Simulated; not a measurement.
# Photoemission of amorphous Li3PO4

Wanted: XPS lines and valence band of amorphous Li3PO4, from a random start taken through short hot and cool dynamics.

Method: DFT, PBE, plane-wave PAW, scalar-relativistic; PAW set soft_1.

## Step 1: Set-up

The cell holds 40 atoms: 15 Li, 5 P and 20 O. Cell: a = 7.589 Å, b = 7.589 Å, c = 7.589 Å, α = 90.0°, β = 90.0°, γ = 90.0°. How the cell was made: glass; density 2.2 g/cm³; hottest run set to 2400 K; random start, relaxed, three short dynamics runs, relaxed.

## Step 2: Relaxing the atoms

Random starting positions are first pushed apart, with loose settings.

Contents of input.yaml:

```yaml
crystal:
  lattice:
    - [7.5885519432, 0.0, 0.0]
    - [0.0, 7.5885519432, 0.0]
    - [0.0, 0.0, 7.5885519432]
  atoms:
    - { symbol: Li, position: [0.3269722766, 0.9872768433, 0.3187108385] }
    - { symbol: Li, position: [0.7885489358, 0.8698965117, 0.3910848065] }
    - { symbol: Li, position: [0.4378818731, 0.3727489031, 0.1069535965] }
    - { symbol: Li, position: [0.1847315568, 0.1938645489, 0.8138276702] }
    - { symbol: Li, position: [0.6042722961, 0.6468580271, 0.9113563804] }
    - { symbol: Li, position: [0.0167820523, 0.1815539374, 0.3946685813] }
    - { symbol: Li, position: [0.3933107101, 0.6167279444, 0.4522665288] }
    - { symbol: Li, position: [0.8913654204, 0.6011123337, 0.6586733537] }
    - { symbol: Li, position: [0.4777832454, 0.967368697, 0.7395751467] }
    - { symbol: Li, position: [0.7931607698, 0.4919090256, 0.2187046433] }
    - { symbol: Li, position: [0.6957087123, 0.0948017557, 0.0774209944] }
    - { symbol: Li, position: [0.5442831991, 0.2649694412, 0.4892654298] }
    - { symbol: Li, position: [0.9905823498, 0.885359021, 0.8972584189] }
    - { symbol: Li, position: [0.7819895123, 0.2771841251, 0.7809374854] }
    - { symbol: Li, position: [0.2470432691, 0.7103355384, 0.0888981142] }
    - { symbol: P, position: [0.0274354906, 0.7282628311, 0.2899845106] }
    - { symbol: P, position: [0.0713272766, 0.074196619, 0.1468173052] }
    - { symbol: P, position: [0.9955017695, 0.5511686869, 0.9996087541] }
    - { symbol: P, position: [0.3233410366, 0.6854178055, 0.7139703756] }
    - { symbol: P, position: [0.5357931823, 0.7426594486, 0.1634121797] }
    - { symbol: O, position: [0.5785484843, 0.4330408261, 0.7227607228] }
    - { symbol: O, position: [0.2056524732, 0.4413379176, 0.5418786666] }
    - { symbol: O, position: [0.3329423444, 0.0435966232, 0.9836205549] }
    - { symbol: O, position: [0.9851481835, 0.1632143477, 0.6156384888] }
    - { symbol: O, position: [0.3407281938, 0.4482019777, 0.6827421862] }
    - { symbol: O, position: [0.038096119, 0.3951674762, 0.7040512669] }
    - { symbol: O, position: [0.7789972625, 0.8245011011, 0.9540174493] }
    - { symbol: O, position: [0.7861653307, 0.417200781, 0.5432569426] }
    - { symbol: O, position: [0.6576117306, 0.699868841, 0.5697313355] }
    - { symbol: O, position: [0.8201875968, 0.096347347, 0.4941175571] }
    - { symbol: O, position: [0.0086990308, 0.3483380292, 0.0846669329] }
    - { symbol: O, position: [0.9342998327, 0.3828121943, 0.429359711] }
    - { symbol: O, position: [0.5313551337, 0.9547892733, 0.4289224223] }
    - { symbol: O, position: [0.4010623874, 0.5478955211, 0.8969156634] }
    - { symbol: O, position: [0.8309689131, 0.4293674283, 0.9287171466] }
    - { symbol: O, position: [0.1116855798, 0.0332873175, 0.6572585443] }
    - { symbol: O, position: [0.1181645906, 0.777591305, 0.6289447041] }
    - { symbol: O, position: [0.094490514, 0.5728707115, 0.184656783] }
    - { symbol: O, position: [0.2241980316, 0.2778640178, 0.2068200878] }
    - { symbol: O, position: [0.399706257, 0.2213691773, 0.8730124409] }
kpoints:
  mp_grid: { grid: [1, 1, 1] }
scf:
  occupations: { method: fermi_dirac, width: 0.1 }
  n_extra_bands: 26
hamiltonian:
  xc: pbe
  pseudopotentials: { kind: paw, paw: { folder: soft_1 } }
output:
  forces: true
basis:
  ecutwfc: 320
relax:
  f_tol: 0.2
  max_steps: 25
```

Command:

```bash
$ dft run input.yaml --threads 8 --pin off --max-ram 23552MiB --backend cpu --events-out ev --progress --plain --runs-dir out
```

Numbers of over 12 decimals in the logs are rounded to 6 here.

Log:

```text
Warning: basis.ecutwfc = 320 eV is below the records' recommended 420 eV, and the density's cutoff is lower with it unless basis.ecutrho_ratio is high enough to keep the records' density cutoff: compare with a run at a higher cutoff
scf.n_extra_bands = 26 over 95 filled bands (N_el = 190.0): the run solves 121 bands
Engine: dft, aarch64-unknown-linux-gnu
Pseudopotentials: kind: paw
Pseudopotential: Li, paw, valence charge 3, recommended cutoff 420 eV (normal), soft_1/Li.paw
Pseudopotential: P, paw, valence charge 5, recommended cutoff 420 eV (normal), soft_1/P.paw
Pseudopotential: O, paw, valence charge 6, recommended cutoff 420 eV (normal), soft_1/O.paw
Functional definition: PBE
  parameter kappa = 0.804
  parameter beta = 0.066725
  exchange = pbe_x(kappa = kappa, mu = beta*pi^2/3)
  correlation = pbe_c(beta = beta)
Crystal: 40 atoms, lattice volume = 436.995 Å³
Basis set: ecut = 320 eV, 5695 PW (Γ), exchange–correlation on 90×90×90 points (8 copies of the dense FFT grid, shifted against one another)
Bands: 121, of which v1, the nominal top of the filled ones, is band 95 counted from 1 (94 counted from 0)
Symmetry: 1 space group operations
Space group: P1 (ITA 1), of the structure as read, at distance tolerance 7.6e-5 Å
k-points: 1
Non-local potential: Li, projectors of the file, l = 0: 3, l = 1: 2, l = 2: 1
Non-local potential: P, projectors of the file, l = 0: 2, l = 1: 2, l = 2: 1
Non-local potential: O, projectors of the file, l = 0: 2, l = 1: 2, l = 2: 1
PAW form: soft (Blöchl's): semilocal exchange-correlation on the pseudo side does not see the compensation charge
PAW one-centre angular grid: Li, 110 points (default); XC on 96 Gauss nodes
PAW one-centre angular grid: P, 110 points (default); XC on 64 Gauss nodes
PAW one-centre angular grid: O, 110 points (default); XC on 64 Gauss nodes
Initial density: superposition of atomic densities (chi_scale 0.1, normalization cell, long waves 39 % of neutral atoms (reshape's long-wave potential 1.39 eV rms, cloud 1.94 Å wide))
Initial wavefunctions: pseudopotential atomic-orbital guess
Functional: x = pbe(κ = 0.804, μ = 0.219515), c = pbe(β = 0.066725)
SCF iter   1: F=—  HF=-18188.963416 eV  |F-HF|=—  |Δ(HF+E_count)|=         —  Δρ=1.62e-1  dr2=3.27e2  ethr=3.10e-3  ⟨swp⟩=8.0  Hψ=631  notcnv=0  defer=1
preconditioner: auto → Resta (q_TF=auto, 2.375 Å⁻¹)  ε∞=5.6  [insulator: Δε(μ)=0.264 eV  Ē_g=10.446 eV  σ=0.100 eV  W_gap=0.58  n_scr=92 (ndim 8)  ℏωp=22.3 eV  f_vac=0.000  D(μ)=14.09/eV (n_scr^D=92)  ε∞_Penn≈5.6]
SCF iter   2: F=—  HF=-18160.410439 eV  |F-HF|=—  |Δ(HF+E_count)|=    2.86e1  Δρ=7.07e-2  dr2=3.66e1  ethr=3.10e-3  ⟨swp⟩=4.0  Hψ=264  notcnv=0  defer=5
[...]
relax step   2: F+E_penalty+E_count = -18163.83098120 eV  Δ(F+E_penalty+E_count) = -8.568e0 eV  max|allowed force component| = 4.200e0 eV/Å  Δτ_max = 0.1978 Å  (9 SCF iters, dr2 threshold 1.00e-4 eV, accepted)
relax step   5: F+E_penalty+E_count = -18180.07182782 eV  Δ(F+E_penalty+E_count) = -4.461e0 eV  max|allowed force component| = 2.564e0 eV/Å  Δτ_max = 0.1901 Å  (11 SCF iters, dr2 threshold 1.00e-4 eV, accepted)
relax step  10: F+E_penalty+E_count = -18192.99743971 eV  Δ(F+E_penalty+E_count) = -1.550e0 eV  max|allowed force component| = 8.843e-1 eV/Å  Δτ_max = 0.1950 Å  (10 SCF iters, dr2 threshold 1.00e-4 eV, accepted)
relax step  15: F+E_penalty+E_count = -18198.05939120 eV  Δ(F+E_penalty+E_count) = -6.570e-1 eV  max|allowed force component| = 6.472e-1 eV/Å  Δτ_max = 0.1950 Å  (9 SCF iters, dr2 threshold 1.00e-4 eV, accepted)
relax step  20: F+E_penalty+E_count = -18201.54267410 eV  Δ(F+E_penalty+E_count) = -7.555e-1 eV  max|allowed force component| = 1.282e0 eV/Å  Δτ_max = 0.1945 Å  (8 SCF iters, dr2 threshold 1.00e-4 eV, accepted)
relax step  25: F+E_penalty+E_count = -18204.19253009 eV  Δ(F+E_penalty+E_count) = -3.435e-1 eV  max|allowed force component| = 1.096e0 eV/Å  Δτ_max = 0.1940 Å  (12 SCF iters, accepted)
Step failed. What follows is not a result of the run: it is the report of the last solve that finished, which converged after 12 SCF iterations.
Free energy (F): -18204.192530 eV
Harris-Foulkes:  -18204.192530 eV  (|F-HF|=2.24e-9)
Internal energy: -18204.177023 eV  (E = F + TS)
E sigma→0 (E₀):  -18204.184777 eV
Entropy (-TS):   -0.015507 eV (-0.388 meV/atom)
Fermi energy:    4.389029 eV
--- Per-component energies (eV) ---
  E_band       = -1844.069861
  E_kinetic    = 4044.904847
  E_local      = -12161.945957  (includes V_loc(G=0)·N_el)
  E_nonlocal   = 886.409028
  E_hartree    = 4437.717426
  E_xc         = -1955.044700
  E_vxc        = -2336.351401  (∫ρ·V_xc dr)
  E_paw        = -6392.797004  (= ΣΔE_a)
  E_vpaw       = -1152.571881  (= ΣTr[D̂ρ^β])
  E_aug_tail   = 0.052235  (compensation charges beyond the density's cutoff)
  E_ewald      = -7063.472898
  E_smearing   = -0.015507  (= −TS)
  E_closure    = 0.000000  (closes the sum)
  Σ components = -18204.192530   (vs F -18204.192530, Δ=0.00e0)
--- Forces (eV/Å), atoms counted from 1 ---
  atom   1  Li     0.01665870     0.07265938     0.15049962
  atom   2  Li    -0.11835804     0.19288496     0.04256242
  atom   3  Li     0.05034092     0.03789464    -0.04573171
  atom   4  Li    -0.00451693    -0.04287306     0.00090046
  atom   5  Li     0.00246577    -0.03030711     0.01901145
  atom   6  Li     0.07946611     0.00491166     0.03876331
  atom   7  Li    -0.03184623    -0.01966959    -0.02053921
  atom   8  Li     0.04288491     0.11671324    -0.01670464
[...]
atom  37  O     -0.43072849    -0.72569309     0.04450662
  atom  38  O      0.09081016     0.15518183    -0.07652903
  atom  39  O     -0.15102971    -0.05696369    -0.12644638
  atom  40  O      0.21278996    -0.09936966    -0.29817894
  max |Σ_I F_I| component: 2.71e-4 eV/Å
End of that report.
Error: geometry relaxation did not converge after 25 steps: max|allowed force component| = 1.10e0 eV/Å (threshold 2.0e-1). Raise `relax.max_steps` over both its present limit and 25, loosen `relax.f_tol`, or start from a geometry closer to equilibrium. Where this run's directory can be resumed (`checkpoint.write`), a resume goes on for up to `relax.max_steps` more
```

It took 40 s on 8 threads of Arm Neoverse N1, shared host; peak memory 0.42 GiB.

The run stopped without converging, so none of its numbers is a property of the system.

The program's message: “Error: geometry relaxation did not converge after 25 steps: max|allowed force component| = 1.10e0 eV/Å (threshold 2.0e-1). Raise `relax.max_steps` over both its present limit and 25, loosen `relax.f_t …”

(Part 1 of 8 ends here.)

[Logs are printed without paths, hosts, clocks, repeated set-up lines and the standing remarks that a program may print on its own settings, such as how far it seeks lower states.]

[Hosts, paths, dates, database ids (printed as entryN), source tags and the programs' standing remarks are cut or masked in the printed files.]

[Maps of the electrostatic potential energy from the program leave out the sawtooth potential of an applied field or a dipole correction, so their vacuum need not be flat; work functions include it.]
